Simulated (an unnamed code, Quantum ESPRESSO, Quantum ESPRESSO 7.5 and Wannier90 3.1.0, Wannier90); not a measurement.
## Ballistic channels from Wannier functions: straight Ti chain, spacing 2.48 Å

Aim: a Wannier model and the conductance steps that follow from it, for this wire: straight Ti chain, spacing 2.48 Å.

Calculated with Quantum ESPRESSO 7.5 and Wannier90 3.1.0; plane-wave DFT, PBE, GBRV ultrasoft pseudopotentials (cross-check by the unnamed code with PAW datasets).

**1. The starting structure**

The cell holds 1 atom: 1 Ti. Its edges and angles: a = 8.000 Å, b = 8.000 Å, c = 2.484 Å, α = 90.0°, β = 90.0°, γ = 90.0°. Vacuum lies along a and b. The structure's axis is c.

**2. Self-consistent run**

The input, scf.in:

```
&control
  prefix = 'scf'
  outdir = './out'
  pseudo_dir = './pseudo'
  calculation = 'scf'
  tprnfor = .true.
/
&system
  ibrav = 0
  nat = 1
  ntyp = 1
  ecutwfc = 34
  ecutrho = 170
  occupations = 'smearing'
  smearing = 'mv'
  degauss = 0.005
/
&electrons
  conv_thr = 1e-07
  mixing_beta = 0.4
  electron_maxstep = 120
  mixing_mode = 'local-TF'
/
ATOMIC_SPECIES
  Ti  47.8670  ti_pbe_v1.4.uspp.F.UPF
CELL_PARAMETERS angstrom
  8.00000000000000 0.00000000000000 0.00000000000000
  0.00000000000000 8.00000000000000 0.00000000000000
  0.00000000000000 0.00000000000000 2.48400000000000
ATOMIC_POSITIONS crystal
  Ti  0.000000000000 0.000000000000 0.000000000000
K_POINTS automatic
  1 1 28 0 0 0
```

Run with:

```bash
OMP_NUM_THREADS=1 mpirun -n 2 pw.x -nk 2 -in scf.in > scf.out
```

Output:

```text
Program PWSCF v.7.5 starts
[citation notice left out]

     Parallel version (MPI & OpenMP), running on       2 processor cores
     Number of MPI processes:                 2
     Threads/MPI process:                     1

     MPI processes distributed on     1 nodes
[...]
Current dimensions of program PWSCF are:
     Max number of different atomic species (ntypx) = 10
     Max number of k-points (npk) =  40000
     Max angular momentum in pseudopotentials (lmaxx) =  4
     Message from routine setup:
     using ibrav=0 with symmetry is DISCOURAGED, use correct ibrav instead

     K-points division:     npool     =       2
     Subspace diagonalization in iterative solution of the eigenvalue problem:
     a serial algorithm will be used

     G-vector sticks info
     --------------------
     sticks:   dense  smooth     PW     G-vecs:    dense   smooth      PW
     Sum        3093    2469    769                40095    28741    4993

     Using Slab Decomposition

     bravais-lattice index     =            0
     lattice parameter (alat)  =      15.1178  a.u.
     unit-cell volume          =    1072.8232 (a.u.)^3
     number of atoms/cell      =            1
     number of atomic types    =            1
     number of electrons       =        12.00
     number of Kohn-Sham states=           10
     kinetic-energy cutoff     =      34.0000  Ry
     charge density cutoff     =     170.0000  Ry
     scf convergence threshold =      1.0E-07
     mixing beta               =       0.4000
     number of iterations used =            8  local-TF  mixing
     Exchange-correlation=  SLA  PW   PBX  PBC
                           (   1   4   3   4   0   0   0)

     celldm(1)=  15.117809  celldm(2)=   0.000000  celldm(3)=   0.000000
     celldm(4)=   0.000000  celldm(5)=   0.000000  celldm(6)=   0.000000

     crystal axes: (cart. coord. in units of alat)
               a(1) = (   1.000000   0.000000   0.000000 )
               a(2) = (   0.000000   1.000000   0.000000 )
               a(3) = (   0.000000   0.000000   0.310500 )

     reciprocal axes: (cart. coord. in units 2 pi/alat)
               b(1) = (  1.000000  0.000000  0.000000 )
               b(2) = (  0.000000  1.000000  0.000000 )
               b(3) = (  0.000000  0.000000  3.220612 )

     PseudoPot. # 1 for Ti read from file:
     ./pseudo/ti_pbe_v1.4.uspp.F.UPF
     Pseudo is Ultrasoft + core correction, Zval = 12.0
     Generated by new atomic code, or converted to UPF format
     Using radial grid of  851 points,  6 beta functions with:
                l(1) =   0
                l(2) =   0
                l(3) =   1
                l(4) =   1
                l(5) =   2
                l(6) =   2
     Q(r) pseudized with  6 coefficients,  rinner =    1.000   1.000   1.000
                                                       1.000   1.000

     atomic species   valence    mass     pseudopotential
     Ti               12.00    47.86700     Ti( 1.00)

     16 Sym. Ops., with inversion, found

   Cartesian axes

     site n.     atom                  positions (alat units)
         1        Ti     tau(   1) = (   0.0000000   0.0000000   0.0000000  )

     number of k points=    15  Marzari-Vanderbilt smearing, width (Ry)=  0.0050
                       cart. coord. in units 2pi/alat
        k(    1) = (   0.0000000   0.0000000   0.0000000), wk =   0.0714286
        k(    2) = (   0.0000000   0.0000000   0.1150219), wk =   0.1428571
        k(    3) = (   0.0000000   0.0000000   0.2300437), wk =   0.1428571
        k(    4) = (   0.0000000   0.0000000   0.3450656), wk =   0.1428571
        k(    5) = (   0.0000000   0.0000000   0.4600874), wk =   0.1428571
        k(    6) = (   0.0000000   0.0000000   0.5751093), wk =   0.1428571
        k(    7) = (   0.0000000   0.0000000   0.6901311), wk =   0.1428571
        k(    8) = (   0.0000000   0.0000000   0.8051530), wk =   0.1428571
        k(    9) = (   0.0000000   0.0000000   0.9201748), wk =   0.1428571
        k(   10) = (   0.0000000   0.0000000   1.0351967), wk =   0.1428571
[...]
k(   15) = (   0.0000000   0.0000000  -1.6103060), wk =   0.0714286

     Dense  grid:    40095 G-vectors     FFT dimensions: (  64,  64,  20)

     Smooth grid:    28741 G-vectors     FFT dimensions: (  60,  60,  18)

     Estimated max dynamical RAM per process >      86.69 MB

     Estimated total dynamical RAM >     163.59 MB

     Check: negative core charge=   -0.000005

     Initial potential from superposition of free atoms

     starting charge      11.0000, renormalised to      12.0000

     negative rho (up, down):  3.149E-03 0.000E+00
     Starting wfcs are   10 randomized atomic wfcs

     total cpu time spent up to now is        0.4 secs

     per-process dynamical memory:    27.6 Mb

     Self-consistent Calculation

     iteration #  1     ecut=    34.00 Ry     beta= 0.40
     Davidson diagonalization with overlap
     ethr =  1.00E-02,  avg # of iterations =  5.2

     negative rho (up, down):  1.785E-02 0.000E+00

     total cpu time spent up to now is        1.1 secs

     total energy              =    -119.02104813 Ry
     estimated scf accuracy    <       0.67512508 Ry

     iteration #  2     ecut=    34.00 Ry     beta= 0.40
[...]
negative rho (up, down):  3.166E-02 0.000E+00

[...]
total energy              =    -118.90797091 Ry
     estimated scf accuracy    <       0.27152942 Ry

     iteration #  3     ecut=    34.00 Ry     beta= 0.40
[...]
negative rho (up, down):  1.817E-02 0.000E+00

[...]
total energy              =    -118.96938904 Ry
     estimated scf accuracy    <       0.01756525 Ry

     iteration #  4     ecut=    34.00 Ry     beta= 0.40
[...]
negative rho (up, down):  8.746E-03 0.000E+00

[...]
total energy              =    -118.97334327 Ry
     estimated scf accuracy    <       0.00613201 Ry

     iteration #  5     ecut=    34.00 Ry     beta= 0.40
[...]
negative rho (up, down):  5.209E-03 0.000E+00

[...]
total energy              =    -118.97214761 Ry
     estimated scf accuracy    <       0.00271785 Ry

     iteration #  6     ecut=    34.00 Ry     beta= 0.40
[...]
negative rho (up, down):  3.865E-03 0.000E+00

[...]
total energy              =    -118.97270896 Ry
     estimated scf accuracy    <       0.00274110 Ry

     iteration #  7     ecut=    34.00 Ry     beta= 0.40
[...]
negative rho (up, down):  1.854E-03 0.000E+00

[...]
total energy              =    -118.97273287 Ry
     estimated scf accuracy    <       0.00031155 Ry

     iteration #  8     ecut=    34.00 Ry     beta= 0.40
[...]
negative rho (up, down):  1.838E-03 0.000E+00

[...]
total energy              =    -118.97289521 Ry
     estimated scf accuracy    <       0.00044733 Ry

     iteration #  9     ecut=    34.00 Ry     beta= 0.40
[...]
negative rho (up, down):  1.835E-03 0.000E+00

[...]
total energy              =    -118.97287165 Ry
     estimated scf accuracy    <       0.00031286 Ry

     iteration # 10     ecut=    34.00 Ry     beta= 0.40
[...]
negative rho (up, down):  1.824E-03 0.000E+00

[...]
total energy              =    -118.97285190 Ry
     estimated scf accuracy    <       0.00010611 Ry

     iteration # 11     ecut=    34.00 Ry     beta= 0.40
[...]
negative rho (up, down):  1.820E-03 0.000E+00

[...]
total energy              =    -118.97287953 Ry
     estimated scf accuracy    <       0.00001418 Ry

     iteration # 12     ecut=    34.00 Ry     beta= 0.40
[...]
negative rho (up, down):  1.826E-03 0.000E+00

[...]
total energy              =    -118.97286758 Ry
     estimated scf accuracy    <       0.00005659 Ry

     iteration # 13     ecut=    34.00 Ry     beta= 0.40
[...]
negative rho (up, down):  1.823E-03 0.000E+00

[...]
total energy              =    -118.97287562 Ry
     estimated scf accuracy    <       0.00000109 Ry

     iteration # 14     ecut=    34.00 Ry     beta= 0.40
[...]
negative rho (up, down):  1.822E-03 0.000E+00

[...]
total energy              =    -118.97287583 Ry
     estimated scf accuracy    <       0.00000024 Ry

     iteration # 15     ecut=    34.00 Ry     beta= 0.40
[...]
negative rho (up, down):  1.822E-03 0.000E+00

[...]
total energy              =    -118.97287608 Ry
     estimated scf accuracy    <       0.00000018 Ry

     iteration # 16     ecut=    34.00 Ry     beta= 0.40
[...]
negative rho (up, down):  1.822E-03 0.000E+00

[...]
End of self-consistent calculation

          k = 0.0000 0.0000 0.0000 (  3621 PWs)   bands (ev):

   -58.6770 -35.2157 -35.2157 -33.6760  -4.1144  -2.1311  -1.5788  -1.4918
    -0.3298  -0.3298

          k = 0.0000 0.0000 0.1150 (  3625 PWs)   bands (ev):

   -58.6744 -35.2137 -35.2137 -33.6937  -4.0637  -2.0976  -1.5653  -1.4789
    -0.3447  -0.3447

          k = 0.0000 0.0000 0.2300 (  3589 PWs)   bands (ev):

   -58.6666 -35.2077 -35.2077 -33.7457  -3.9140  -1.9969  -1.5255  -1.4407
    -0.3951  -0.3951

          k = 0.0000 0.0000 0.3451 (  3593 PWs)   bands (ev):

   -58.6541 -35.1981 -35.1981 -33.8288  -3.6719  -1.8286  -1.4608  -1.3785
    -0.4943  -0.4943

          k = 0.0000 0.0000 0.4601 (  3609 PWs)   bands (ev):

   -58.6374 -35.1853 -35.1853 -33.9383  -3.3483  -1.5922  -1.3740  -1.2950
    -0.6504  -0.6503

          k = 0.0000 0.0000 0.5751 (  3597 PWs)   bands (ev):

   -58.6173 -35.1700 -35.1700 -34.0680  -2.9574  -1.2881  -1.2687  -1.1934
    -0.8578  -0.8578

[...]
the Fermi energy is    -1.5179 ev

!    total energy              =    -118.97287620 Ry
     estimated scf accuracy    <       0.00000001 Ry
     smearing contrib. (-TS)   =      -0.00002968 Ry
     internal energy E=F+TS    =    -118.97284652 Ry

     The total energy is F=E-TS. E is the sum of the following terms:
     one-electron contribution =    -165.31229004 Ry
     hartree contribution      =      79.99447269 Ry
     xc contribution           =     -17.89364324 Ry
     ewald contribution        =     -15.76138592 Ry

     convergence has been achieved in  16 iterations

     negative rho (up, down):  1.822E-03 0.000E+00

     Forces acting on atoms (cartesian axes, Ry/au):

     atom    1 type  1   force =     0.00000000    0.00000000    0.00000000

     Total force =     0.000000     Total SCF correction =     0.000000

[...]
=------------------------------------------------------------------------------=
   JOB DONE.
=------------------------------------------------------------------------------=
```

The job ended after 9.5 s (2 MPI ranks of Arm Neoverse V2, shared host; peak memory 0.21 GiB).

Read from the output:

- free energy: -1618.7084 eV
- Fermi energy: -1.518 eV

The program's own clock; routines nest. Time by routine:

| routine | wall time (s) | calls |
| --- | --- | --- |
| PWSCF | 8.97 | 1 |
| electrons | 8.47 | 1 |
| c_bands | 3.53 | 16 |
| cegterg | 3.29 | 128 |
| h_psi | 2.78 | 450 |
| fftw | 2.73 | 7608 |
| vloc_psi | 2.56 | 450 |
| mix_rho | 1.99 | 16 |
| sum_band | 1.65 | 16 |
| ffts | 1.03 | 1684 |
| newd | 1 | 17 |
| v_of_rho | 0.36 | 17 |
| init_run | 0.32 | 1 |
| calbec | 0.15 | 610 |

The run needed 16 iterations to bring the estimated error under 1e-07 Ry.

**3. Full uniform mesh without symmetry**

Wannier90 needs the states on a whole uniform mesh, listed point by point, without symmetry.

The input, nscf.in:

```
&control
  prefix = 'nscf'
  outdir = './out'
  pseudo_dir = './pseudo'
  calculation = 'nscf'
/
&system
  ibrav = 0
  nat = 1
  ntyp = 1
  ecutwfc = 34
  ecutrho = 170
  occupations = 'smearing'
  smearing = 'mv'
  degauss = 0.005
  nosym = .true.
  noinv = .true.
  nbnd = 21
/
&electrons
  conv_thr = 1e-09
  mixing_beta = 0.4
  electron_maxstep = 120
  mixing_mode = 'local-TF'
  diago_full_acc = .true.
/
ATOMIC_SPECIES
  Ti  47.8670  ti_pbe_v1.4.uspp.F.UPF
CELL_PARAMETERS angstrom
  8.00000000000000 0.00000000000000 0.00000000000000
  0.00000000000000 8.00000000000000 0.00000000000000
  0.00000000000000 0.00000000000000 2.48400000000000
ATOMIC_POSITIONS crystal
  Ti  0.000000000000 0.000000000000 0.000000000000
K_POINTS crystal
14
  0.0000000000 0.0000000000 0.0000000000 0.0714285714
  0.0000000000 0.0000000000 0.0714285714 0.0714285714
  0.0000000000 0.0000000000 0.1428571429 0.0714285714
  0.0000000000 0.0000000000 0.2142857143 0.0714285714
  0.0000000000 0.0000000000 0.2857142857 0.0714285714
  0.0000000000 0.0000000000 0.3571428571 0.0714285714
  0.0000000000 0.0000000000 0.4285714286 0.0714285714
  0.0000000000 0.0000000000 0.5000000000 0.0714285714
  0.0000000000 0.0000000000 0.5714285714 0.0714285714
  0.0000000000 0.0000000000 0.6428571429 0.0714285714
  0.0000000000 0.0000000000 0.7142857143 0.0714285714
  0.0000000000 0.0000000000 0.7857142857 0.0714285714
  0.0000000000 0.0000000000 0.8571428571 0.0714285714
  0.0000000000 0.0000000000 0.9285714286 0.0714285714
```

Run with:

```bash
cp -r out/scf.save out/nscf.save
cp out/scf.xml out/nscf.xml
OMP_NUM_THREADS=1 mpirun -n 2 pw.x -nk 1 -in nscf.in > nscf.out
```

Output:

```text
[banner, memory and clock lines left out]
Program PWSCF v.7.5 starts
[citation notice left out]

[...]
bravais-lattice index     =            0
     lattice parameter (alat)  =      15.1178  a.u.
     unit-cell volume          =    1072.8232 (a.u.)^3
     number of atoms/cell      =            1
     number of atomic types    =            1
     number of electrons       =        12.00
     number of Kohn-Sham states=           21
     kinetic-energy cutoff     =      34.0000  Ry
     charge density cutoff     =     170.0000  Ry
     Exchange-correlation=  SLA  PW   PBX  PBC
                           (   1   4   3   4   0   0   0)

[...]
PseudoPot. # 1 for Ti read from file:
     ./pseudo/ti_pbe_v1.4.uspp.F.UPF
     Pseudo is Ultrasoft + core correction, Zval = 12.0
     Generated by new atomic code, or converted to UPF format
     Using radial grid of  851 points,  6 beta functions with:
                l(1) =   0
                l(2) =   0
                l(3) =   1
                l(4) =   1
                l(5) =   2
                l(6) =   2
     Q(r) pseudized with  6 coefficients,  rinner =    1.000   1.000   1.000
                                                       1.000   1.000

     atomic species   valence    mass     pseudopotential
     Ti               12.00    47.86700     Ti( 1.00)

     No symmetry found

[...]
number of k points=    14  Marzari-Vanderbilt smearing, width (Ry)=  0.0050
[...]
Dense  grid:    40095 G-vectors     FFT dimensions: (  64,  64,  20)

     Smooth grid:    28741 G-vectors     FFT dimensions: (  60,  60,  18)

     Check: negative core charge=   -0.000005

     The potential is recalculated from file :
     ./out/nscf.save/charge-density

     negative rho (up, down):  1.822E-03 0.000E+00
     Starting wfcs are   10 randomized atomic wfcs +   11 random wfcs

     Band Structure Calculation
     Davidson diagonalization with overlap

     ethr =  8.33E-12,  avg # of iterations = 39.9

     End of band structure calculation

          k = 0.0000 0.0000 0.0000 (  3621 PWs)   bands (ev):

   -58.6789 -35.2174 -35.2174 -33.6780  -4.1153  -2.1322  -1.5800  -1.4930
    -0.3302  -0.3302   1.5148   1.5297   1.5297   2.4056   3.9401   3.9401
     4.2565   4.6446   7.5515   7.5515   8.5023

          k = 0.0000 0.0000 0.2300 (  3589 PWs)   bands (ev):

   -58.6685 -35.2095 -35.2095 -33.7476  -3.9148  -1.9981  -1.5267  -1.4418
    -0.3957  -0.3957   1.5188   1.5188   1.6312   2.5151   4.0950   4.0950
     4.3576   4.7643   7.7263   7.7263   8.5948

[...]
the Fermi energy is    -1.5439 ev
     (compare with:    -1.5179 eV, computed in scf)

[...]
```

Run time: 5.8 s. Hardware: 2 MPI ranks; peak memory 0.11 GiB; 11 s of CPU time.

Numbers from this step:

```
Fermi energy : -1.544 eV
```

The program's own clock; routines nest. Time by routine:

| routine | wall time (s) | calls |
| --- | --- | --- |
| PWSCF | 5.27 | 1 |
| electrons | 5.05 | 1 |
| c_bands | 5.05 | 1 |
| cegterg | 4.84 | 34 |
| h_psi | 3.52 | 606 |
| vloc_psi | 3.3 | 606 |
| fftw | 3.03 | 12768 |
| cdiaghg | 0.23 | 572 |
| init_run | 0.14 | 1 |
| h_psi:calbec | 0.11 | 606 |
| calbec | 0.1 | 606 |
| s_psi | 0.09 | 606 |
| add_vuspsi | 0.09 | 606 |
| newd | 0.06 | 1 |

[end of part 1 of 5]

[Logs are printed without paths, hosts, clocks, repeated set-up lines and the standing remarks that a program may print on its own settings, such as how far it seeks lower states.]

[Hosts, paths, dates, database ids (printed as entryN), source tags and the programs' standing remarks are cut or masked in the printed files.]

[Maps of the electrostatic potential energy from the unnamed code leave out the sawtooth potential of an applied field or a dipole correction, so their vacuum need not be flat; planar profiles and work functions include it.]
